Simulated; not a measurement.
# 1T-PdSeTe monolayer in a perpendicular field, part 2 of 4

Aim: how the 1T-PdSeTe monolayer screens a field along its normal, and what the field does to its bands. A positive field points along +c.

Plane-wave DFT, r2SCAN-D4, built-in PAW (the session's first sound run).

So far. Step 2 (Relaxing the slab): The lattice constant a goes from 3.880 to 3.827 Å.

**3. Atoms held, field 0**

A sawtooth potential applies the field, turning back in the middle of the vacuum. With the dipole correction the typed value is the field outside the slab. The induced dipole is small, so the SCF threshold is tight.

The cell differs from the one that the last finished run ended in (c 35.961 → 20.725 Å).

The input, input.yaml:

```yaml
crystal:
  lattice:
    - [3.8273221488, 0.0, 0.0]
    - [-1.9136610744, 3.3145582094, 0.0]
    - [0.0, 0.0, 20.7250032433]
  atoms:
    - { symbol: Te, position: [0.6666666667, 0.3333333333, 0.4342580744] }
    - { symbol: Pd, position: [0.0, 0.0, 0.503271069] }
    - { symbol: Se, position: [0.3333333333, 0.6666666667, 0.5657419256] }
kpoints:
  mp_grid: { grid: [12, 12, 1] }
  band_path:
    path: [[0, 0, 0], [0.5, 0, 0], [0.33333333, 0.33333333, 0], [0, 0, 0]]
    npoints: 16
hamiltonian:
  xc: r2scan
  dispersion: d4
scf:
  occupations: { method: fermi_dirac, width: 0.02585 }
  convergence: { dr2_threshold: 1.0e-10 }
efield:
  axis: 3
  dipole_correction: true
  ramp_position: 0.97
  ramp_width: 0.06
  amplitude: 0
output:
  dos: { projected: true, e_range: [-6, 5] }
  bader: true
  write_potential: true
  write_density: true
  volumetric_format: npy
  elf: true
```

Run with:

```sh
$ dft run input.yaml --threads 4 --pin off --max-ram 6144MiB --backend cpu --events-out ev --progress --plain --runs-dir out
```

Numbers of over 12 decimals in the logs are rounded to 6 here.

The log of the run:

```text
[...]
Crystal: 3 atoms, lattice volume = 262.915 Å³
Basis set: ecut = 500 eV, 6585 PW (Γ), exchange–correlation on 120×120×640 points (64 copies of the dense FFT grid, shifted against one another)
Bands: 30, of which v1, the nominal top of the filled ones, is band 25 counted from 1 (24 counted from 0)
Symmetry: 6 space group operations
[...]
k-points: 19 of 144 (time reversal used)
[...]
SCF iter   1: F=—  HF=-19459.659595 eV  |F-HF|=—  |Δ(HF+E_count)|=         —  Δρ=4.72e-3  dr2=1.03e-1  dr2_τ=3.75e-2  ethr=1.77e-3  p=-0.056 e·Å  D=-3.86e-2 V/Å  ΔV_dip=0.80 eV  dr2_dipole=1.18e-2  V_vac-E_F(+/−)=5.43/4.63 eV  ⟨swp⟩=10.0  Hψ=3048  notcnv=0
efield: sawtooth ramp at fractional position 0.9700 (set: `efield.ramp_position`, or a place that a band, a saddle search or an elastic batch's reference lends), width 0.0600; the density the first Hamiltonian is built on has a dipole p = -0.056 e·Å; the dipole correction subtracts the counter field D = -3.86e-2 V/Å, which shifts the + side's vacuum level by +0.80 eV against the − side's; the planar-averaged density in the ramp window peaks in size at 7.3e-6 e/Å³
[...]
SCF iter   2: F=—  HF=-19459.717889 eV  |F-HF|=—  |Δ(HF+E_count)|=   5.83e-2  Δρ=4.59e-3  dr2=3.65e-1  dr2_τ=6.26e-3  ethr=2.07e-4  p=-0.096 e·Å  D=-6.57e-2 V/Å  ΔV_dip=1.36 eV  dr2_dipole=8.02e-2  V_vac-E_F(+/−)=5.73/4.36 eV  ⟨swp⟩=3.6  Hψ=1146  notcnv=0  defer=7  recentre
[...]
SCF iter  13: F=-19459.687316 eV  HF=-19459.687316 eV  |F-HF|=6.18e-11  |Δ(HF+E_count)|=  2.18e-11  Δρ=3.70e-8  dr2=1.27e-11  dr2_τ=2.50e-13  ethr=1.00e-12  p=-0.062 e·Å  D=-4.26e-2 V/Å  ΔV_dip=0.88 eV  dr2_dipole=2.32e-12  V_vac-E_F(+/−)=5.43/4.54 eV  ⟨swp⟩=1.4  Hψ=1278  notcnv=0
SCF 1 converged in 13 iterations: F = -19459.687316 eV  dr2 = 1.27e-11
[...]
NSCF: frozen V_eff on 49 k-points
efield: sawtooth ramp at fractional position 0.9700 (kept from the solve that this one continues, or follows in the run), width 0.0600; the density the first Hamiltonian is built on has a dipole p = -0.062 e·Å; the dipole correction subtracts the counter field D = -4.26e-2 V/Å, which shifts the + side's vacuum level by +0.88 eV against the − side's; the planar-averaged density in the ramp window peaks in size at 8.6e-7 e/Å³
[...]
SCF converged after 13 iterations
Free energy (F): -19459.687316 eV
[...]
Internal energy: -19459.687313 eV  (E = F + TS)
E sigma→0 (E₀):  -19459.687315 eV
Entropy (-TS):   -0.000002 eV (-0.001 meV/atom)
Fermi energy:    -0.601687 eV
Dipole field:    D = -0.042579 V/Å  (p = -0.061866 e·Å, saw-weighted, corrected)
Work function:   Φ+ = 5.4262 eV   Φ− = 4.5437 eV
Levels:          The Fermi level and band energies are counted from a zero that moves with the ramp; work functions are not
[...]
--- Band table (eV; the first three rows and the last of 19) ---
  k-point 0: bands = [... 21 lower, -2.8587, -1.5812, -0.8377, -0.8377, 1.3114, 1.3114, 3.6297, 4.4506, ... 1 higher]
  k-point 1: bands = [... 21 lower, -2.9220, -1.4991, -1.1076, -0.9088, 0.8564, 1.2204, 3.7765, 4.6493, ... 1 higher]
  k-point 2: bands = [... 21 lower, -3.1475, -1.7510, -1.2120, -1.1523, 0.0156, 1.0573, 4.1065, 4.9963, ... 1 higher]
  k-point 18: bands = [... 21 lower, -4.1860, -3.3274, -2.8184, -2.6645, -0.3199, 0.3844, 5.1493, 6.3402, ... 1 higher]
--- Bader charges: 3 sites ---
  site symbol  charge [e]  shift [e]
     0     Te      0.1382     0.0032
     1     Pd      0.0857     0.0074
     2     Se     -0.2239     0.0042
  estimated error of the sums over rays = 3.5e-4 e
```

The job ended after 16 s (4 threads of Intel Xeon Platinum 8559C (Emerald Rapids), shared host; peak memory 1.2 GiB).

This step gave:

```
dipole along the normal            : -0.06187 e·Å
gap along the path                 : 0.4999 eV
smallest direct gap along the path : 0.9701 eV
step between the vacuum levels     : 0.8825 eV
ionisation energy, upper face      : 5.662 eV
electron affinity, upper face      : 5.162 eV
ionisation energy, lower face      : 4.780 eV
gap, the smaller of path and mesh  : 0.4999 eV
```

Running mean over a fixed 2.7 Å (it still follows the layers) of the planar mean; the ramp of the sawtooth is left out. The electron's electrostatic potential energy less the Fermi level by z:

| z (Å) | electron's electrostatic potential energy less the Fermi level (eV) |
| --- | --- |
| 3.0 | 4.54 |
| 3.5 | 4.54 |
| 4.0 | 4.54 |
| 4.5 | 4.54 |
| 5.0 | 4.54 |
| 5.5 | 4.52 |
| 6.0 | 4.46 |
| 6.5 | 4.22 |
| 7.0 | 3.32 |
| 7.5 | 2.19 |
| 8.0 | 1.25 |
| 8.5 | -0.553 |
| 9.0 | -2.79 |
| 9.5 | -4.68 |
| 10.0 | -5.38 |
| 10.5 | -5.88 |
| 11.0 | -5.58 |
| 11.5 | -3.82 |
| 12.0 | -1.29 |
| 12.5 | 1.01 |
| 13.0 | 2.74 |
| 13.5 | 4.13 |
| 14.0 | 5.09 |
| 14.5 | 5.35 |
| 15.0 | 5.41 |
| 15.5 | 5.42 |
| 16.0 | 5.43 |
| 16.5 | 5.43 |
| 17.0 | 5.43 |
| 17.5 | 5.43 |

The density of states has structure finer than the step of the table below, so its rows give means over 0.2 eV, whole bins alone (the curve runs from -6 to 2.24 eV). Peaks (eV: height): -5.50: 16.3, -5.23: 18.0, -4.65: 7.91, -4.21: 10.7, -3.93: 7.41, -2.17: 7.11, 1.14: 6.83.

Density of states against energy, zero at the Fermi level of the run, which the smearing sets inside the gap; means over each step:

| energy (eV) | density of states (states/eV a cell) |
| --- | --- |
| -5.8 | 1.89 |
| -5.6 | 4.97 |
| -5.4 | 2.45 |
| -5.2 | 8.71 |
| -5.0 | 2.63 |
| -4.8 | 3.69 |
| -4.6 | 2.92 |
| -4.4 | 4.12 |
| -4.2 | 5.55 |
| -4.0 | 5.56 |
| -3.8 | 2.90 |
| -3.6 | 1.58 |
| -3.4 | 1.99 |
| -3.2 | 2.97 |
| -3.0 | 4.50 |
| -2.8 | 3.00 |
| -2.6 | 1.58 |
| -2.4 | 1.72 |
| -2.2 | 4.08 |
| -2.0 | 2.19 |
| -1.8 | 3.23 |
| -1.6 | 2.67 |
| -1.4 | 2.16 |
| -1.2 | 1.90 |
| -1.0 | 2.32 |
| -0.8 | 1.72 |
| -0.6 | 2.28 |
| -0.4 | 0.757 |
| -0.2 | 0.170 |
| 0.0 | 0 |
| 0.2 | 0.408 |
| 0.4 | 2.43 |
| 0.6 | 3.68 |
| 0.8 | 1.66 |
| 1.0 | 2.81 |
| 1.2 | 4.37 |
| 1.4 | 2.93 |
| 1.6 | 1.57 |
| 1.8 | 0.547 |
| 2.0 | 0.0121 |

Projected DOS per atom over height of the atomic layer and energy from the Fermi level. Layers: Te Pd Se from below.

Ten even steps from '_' (0.00 states/eV) to '@' (3.73 states/eV), each cell a mean:
```
______
..____
--..::
::..::
::..::
______
______
..__::
::__::
..__::
::..--
--..--
..::..
::--..
..**..
__--__
__@@..
..%%--
::==..
::@@--
::##::
::::__
```
Columns: height of the atomic layer (Å) from 9 to 11.7; rows upwards: energy from the Fermi level (eV) from -5.96 to 2.23.

The electronic bands at the labelled points (eV, zero at the Fermi level of the run, which the smearing sets inside the gap):

| point | band 22 | band 23 | band 24 | band 25 | band 26 | band 27 | band 28 | band 29 |
| --- | --- | --- | --- | --- | --- | --- | --- | --- |
| Γ | -2.26 | -0.98 | -0.24 | -0.24 | 1.91 | 1.91 | 4.23 | 5.05 |
| halfway | -2.84 | -1.70 | -0.98 | -0.82 | 0.34 | 1.57 | 5.09 | 5.49 |
| M | -3.40 | -2.85 | -2.20 | -1.93 | 1.16 | 1.57 | 4.40 | 5.76 |
| halfway | -3.41 | -3.19 | -2.12 | -1.82 | 0.65 | 1.16 | 5.24 | 6.91 |
| K | -3.58 | -2.73 | -2.22 | -2.06 | 0.28 | 0.99 | 5.75 | 6.94 |
| halfway | -3.01 | -1.80 | -1.70 | -0.66 | 0.66 | 0.89 | 5.38 | 6.18 |
| Γ | -2.26 | -0.98 | -0.24 | -0.24 | 1.91 | 1.91 | 4.23 | 5.05 |

Valence density in the ca plane at fractional y = 0.000, with atoms of Pd within 0.2 Å of it. It is the smooth field of the valence electrons, not physical close to the nuclei.

Values in units of 1e0 e/Å³, 6 rows by 16 columns, each cell a mean:
```
0.0 0.0 0.0 0.0 0.0 0.0 0.0 0.2 5.1 4.5 0.1 0.0 0.0 0.0 0.0 0.0
0.0 0.0 0.0 0.0 0.0 0.0 0.1 0.2 0.6 0.5 0.2 0.0 0.0 0.0 0.0 0.0
0.0 0.0 0.0 0.0 0.0 0.0 0.1 0.3 0.2 0.2 0.3 0.1 0.0 0.0 0.0 0.0
0.0 0.0 0.0 0.0 0.0 0.0 0.1 0.3 0.2 0.2 0.2 0.1 0.0 0.0 0.0 0.0
0.0 0.0 0.0 0.0 0.0 0.0 0.1 0.2 1.3 1.1 0.1 0.0 0.0 0.0 0.0 0.0
0.0 0.0 0.0 0.0 0.0 0.0 0.0 0.2 6.8 6.1 0.1 0.0 0.0 0.0 0.0 0.0
```
Columns run along c (16.0 Å, from fractional 0.08 to 0.85 of the cell), rows up along a (3.8 Å). Atoms in or near the plane, at fractional coordinates: Pd at (0.50, 0.00).

ELF in the ca plane at fractional y = 0.000, with atoms of Pd within 0.2 Å of it. It is the smooth field of the valence electrons, not physical close to the nuclei.

Ten even steps from '0' (0.00) to '9' (0.71), each cell a mean:
```
00000000000000000001236756732100000000000000
00000000000000000123433576422210000000000000
00000000000000013567764333356643100000000000
00000000000000136898876423589986410000000000
00000000000000258998776423689998521000000000
00000000000000247998776423689997520000000000
00000000000000124788876322478764210000000000
00000000000000001245553454334321000000000000
00000000000000000012234677532100000000000000
00000000000000000001237745742100000000000000
```
Columns run along c (16.0 Å, from fractional 0.08 to 0.85 of the cell), rows up along a (3.8 Å). Atoms in or near the plane, at fractional coordinates: Pd at (0.50, 0.00).

Electrostatic potential energy in the ca plane at fractional y = 0.000, with atoms of Pd within 0.2 Å of it. With pseudopotentials it is smooth inside the atoms' cores, unlike the true potential.

Ten even steps from '0' (-30 eV) to '9' (5 eV), each cell a mean:
```
99999999999999999830000589999999999999999999
99999999999999999862003799999999999999999999
99999999999999988887667899999999999999999999
99999999999999877778888888999999999999999999
99999999999999875678998778999999999999999999
99999999999999876678898878999999999999999999
99999999999999887788888889999999999999999999
99999999999999998875236899999999999999999999
99999999999999999840001689999999999999999999
99999999999999999720000589999999999999999999
```
Columns run along c (16.0 Å, from fractional 0.15 to 0.92 of the cell; values clipped at the 3rd and 97th percentile), rows up along a (3.8 Å). Atoms in or near the plane, at fractional coordinates: Pd at (0.50, 0.00).

The gap is 0.50 eV, with the valence edge 5.66 eV and the conduction edge 5.16 eV under the upper vacuum level. Spin-orbit coupling, left out in this run, matters for the bands of elements this heavy.

**4. Single point, field 0.1 V/Å**

input.yaml, as its differences from that of step 3:

```diff
@@ -25,6 +25,4 @@
   ramp_width: 0.06
-  amplitude: 0
+  amplitude: 0.1
 output:
-  dos: { projected: true, e_range: [-6, 5] }
-  bader: true
   write_potential: true
@@ -32,2 +30 @@
   volumetric_format: npy
-  elf: true
```

The log of the run:

```text
[...]
Crystal: 3 atoms, lattice volume = 262.915 Å³
Basis set: ecut = 500 eV, 6585 PW (Γ), exchange–correlation on 120×120×640 points (64 copies of the dense FFT grid, shifted against one another)
Bands: 30, of which v1, the nominal top of the filled ones, is band 25 counted from 1 (24 counted from 0)
Symmetry: 6 space group operations
[...]
k-point 0: bands = [... 21 lower, -2.8760, -1.5864, -0.8473, -0.8473, 1.2994, 1.2994, 3.4025, 4.2170, ... 1 higher]
  k-point 1: bands = [... 21 lower, -2.9379, -1.5077, -1.1156, -0.9185, 0.8445, 1.2084, 3.5271, 4.4004, ... 1 higher]
  k-point 2: bands = [... 21 lower, -3.1608, -1.7646, -1.2185, -1.1622, 0.0042, 1.0455, 3.8363, 4.7647, ... 1 higher]
  k-point 18: bands = [... 21 lower, -4.1968, -3.3366, -2.8326, -2.6724, -0.3311, 0.3732, 5.1156, 6.2815, ... 1 higher]
[key lines of the parts left out:]
SCF converged after 13 iterations
Free energy (F): -19459.682960 eV
Fermi energy:    -0.611994 eV
Dipole field:    D = -0.017374 V/Å  (p = -0.025243 e·Å, saw-weighted, corrected)
```

It took 11 s on 4 threads; peak memory 1.2 GiB.

The dipole is -0.0252 e·Å, 0.0366 e·Å from its value without field, and the gap 0.499 eV.

**5. Single point, field -0.1 V/Å**

input.yaml, as its differences from that of step 4:

```diff
@@ -25,3 +25,3 @@
   ramp_width: 0.06
-  amplitude: 0.1
+  amplitude: -0.1
 output:
```

The log of the run:

```text
[...]
Crystal: 3 atoms, lattice volume = 262.915 Å³
Basis set: ecut = 500 eV, 6585 PW (Γ), exchange–correlation on 120×120×640 points (64 copies of the dense FFT grid, shifted against one another)
Bands: 30, of which v1, the nominal top of the filled ones, is band 25 counted from 1 (24 counted from 0)
Symmetry: 6 space group operations
[...]
k-point 0: bands = [... 21 lower, -2.8428, -1.5772, -0.8293, -0.8293, 1.3223, 1.3223, 3.7946, 4.4074, ... 1 higher]
  k-point 1: bands = [... 21 lower, -2.9075, -1.4918, -1.1008, -0.9003, 0.8670, 1.2311, 3.9676, 4.5140, ... 1 higher]
  k-point 2: bands = [... 21 lower, -3.1355, -1.7390, -1.2066, -1.1436, 0.0258, 1.0679, 4.3268, 4.7785, ... 1 higher]
  k-point 18: bands = [... 21 lower, -4.1765, -3.3195, -2.8053, -2.6579, -0.3099, 0.3943, 5.1800, 6.3929, ... 1 higher]
[key lines of the parts left out:]
SCF converged after 13 iterations
Free energy (F): -19459.695331 eV
Fermi energy:    -0.592624 eV
Dipole field:    D = -0.067753 V/Å  (p = -0.098442 e·Å, saw-weighted, corrected)
```

The job ended after 11 s (4 threads; peak memory 1.2 GiB; 41 s of CPU time).

The dipole is -0.0984 e·Å, -0.0366 e·Å from its value without field, and the gap 0.501 eV.

**6. Atoms held, field 0.2 V/Å**

input.yaml, as its differences from that of step 5:

```diff
@@ -25,3 +25,3 @@
   ramp_width: 0.06
-  amplitude: -0.1
+  amplitude: 0.2
 output:
```

The log of the run:

```text
[...]
Crystal: 3 atoms, lattice volume = 262.915 Å³
Basis set: ecut = 500 eV, 6585 PW (Γ), exchange–correlation on 120×120×640 points (64 copies of the dense FFT grid, shifted against one another)
Bands: 30, of which v1, the nominal top of the filled ones, is band 25 counted from 1 (24 counted from 0)
Symmetry: 6 space group operations
[...]
k-point 0: bands = [... 21 lower, -2.8948, -1.5930, -0.8583, -0.8583, 1.2862, 1.2862, 3.1101, 3.9561, ... 1 higher]
  k-point 1: bands = [... 21 lower, -2.9553, -1.5178, -1.1247, -0.9295, 0.8314, 1.1952, 3.2201, 4.1188, ... 1 higher]
  k-point 2: bands = [... 21 lower, -3.1755, -1.7795, -1.2263, -1.1733, -0.0085, 1.0325, 3.5167, 4.4646, ... 1 higher]
  k-point 18: bands = [... 21 lower, -4.2088, -3.3470, -2.8482, -2.6815, -0.3436, 0.3608, 5.0788, 6.2156, ... 1 higher]
[key lines of the parts left out:]
SCF converged after 12 iterations
Free energy (F): -19459.682269 eV
Fermi energy:    -0.623566 eV
Dipole field:    D = 0.007876 V/Å  (p = 0.011444 e·Å, saw-weighted, corrected)
```

Run time: 10 s. Hardware: 4 threads; peak memory 1.2 GiB.

The dipole is 0.0114 e·Å, 0.0733 e·Å from its value without field, and the gap 0.498 eV.

**7. Single point, field -0.2 V/Å**

input.yaml, as its differences from that of step 6:

```diff
@@ -25,3 +25,3 @@
   ramp_width: 0.06
-  amplitude: 0.2
+  amplitude: -0.2
 output:
```

The log of the run:

```text
[...]
Crystal: 3 atoms, lattice volume = 262.915 Å³
Basis set: ecut = 500 eV, 6585 PW (Γ), exchange–correlation on 120×120×640 points (64 copies of the dense FFT grid, shifted against one another)
Bands: 30, of which v1, the nominal top of the filled ones, is band 25 counted from 1 (24 counted from 0)
Symmetry: 6 space group operations
[...]
k-point 0: bands = [... 21 lower, -2.8283, -1.5744, -0.8221, -0.8221, 1.3319, 1.3319, 3.8694, 4.1344, ... 1 higher]
  k-point 1: bands = [... 21 lower, -2.8943, -1.4859, -1.0951, -0.8931, 0.8765, 1.2407, 4.0349, 4.2726, ... 1 higher]
  k-point 2: bands = [... 21 lower, -3.1248, -1.7283, -1.2024, -1.1362, 0.0347, 1.0773, 4.3715, 4.6018, ... 1 higher]
  k-point 18: bands = [... 21 lower, -4.1682, -3.3127, -2.7934, -2.6525, -0.3011, 0.4030, 5.2078, 6.4398, ... 1 higher]
[key lines of the parts left out:]
SCF converged after 13 iterations
Free energy (F): -19459.707004 eV
Fermi energy:    -0.584789 eV
Dipole field:    D = -0.092924 V/Å  (p = -0.135015 e·Å, saw-weighted, corrected)
```

It took 11 s on 4 threads; peak memory 1.2 GiB.

The dipole is -0.135 e·Å, -0.0731 e·Å from its value without field, and the gap 0.502 eV.

**8. Atoms held, field 0.35 V/Å**

input.yaml, as its differences from that of step 7:

```diff
@@ -25,4 +25,6 @@
   ramp_width: 0.06
-  amplitude: -0.2
+  amplitude: 0.35
 output:
+  dos: { projected: true, e_range: [-6, 5] }
+  bader: true
   write_potential: true
@@ -30 +32,2 @@
   volumetric_format: npy
+  elf: true
```

The log of the run:

```text
[...]
Crystal: 3 atoms, lattice volume = 262.915 Å³
Basis set: ecut = 500 eV, 6585 PW (Γ), exchange–correlation on 120×120×640 points (64 copies of the dense FFT grid, shifted against one another)
Bands: 30, of which v1, the nominal top of the filled ones, is band 25 counted from 1 (24 counted from 0)
Symmetry: 6 space group operations
[...]
k-point 2: bands = [... 21 lower, -3.2000, -1.8048, -1.2403, -1.1926, -0.0300, 1.0105, 2.9704, 4.0562, ... 1 higher]
  k-point 18: bands = [... 21 lower, -4.2293, -3.3649, -2.8739, -2.6977, -0.3647, 0.3396, 5.0171, 6.0991, ... 1 higher]
--- Bader charges: 3 sites ---
  site symbol  charge [e]  shift [e]
     0     Te      0.1096     0.0032
     1     Pd      0.0874     0.0074
     2     Se     -0.1970     0.0042
  estimated error of the sums over rays = 3.6e-4 e
[key lines of the parts left out:]
SCF converged after 13 iterations
Free energy (F): -19459.688120 eV
Fermi energy:    -0.643394 eV
Dipole field:    D = 0.045842 V/Å  (p = 0.066606 e·Å, saw-weighted, corrected)
```

The job ended after 17 s (4 threads; peak memory 1.2 GiB; 64 s of CPU time).

The dipole is 0.0666 e·Å, 0.128 e·Å from its value without field, and the gap 0.496 eV.

(Part 2 of 4 ends here.)

[Logs are printed without paths, hosts, clocks, repeated set-up lines and the standing remarks that a program may print on its own settings, such as how far it seeks lower states.]

[Hosts, paths, dates, database ids (printed as entryN), source tags and the programs' standing remarks are cut or masked in the printed files.]

[Maps of the electrostatic potential energy from the program leave out the sawtooth potential of an applied field or a dipole correction, so their vacuum need not be flat; planar profiles and work functions include it.]

[The density of states shown here was stored with 400 of the rows of the run's finer table, so its peaks can read low, often by over a quarter, or be missed, and its means over a window can be off by a tenth or more.]
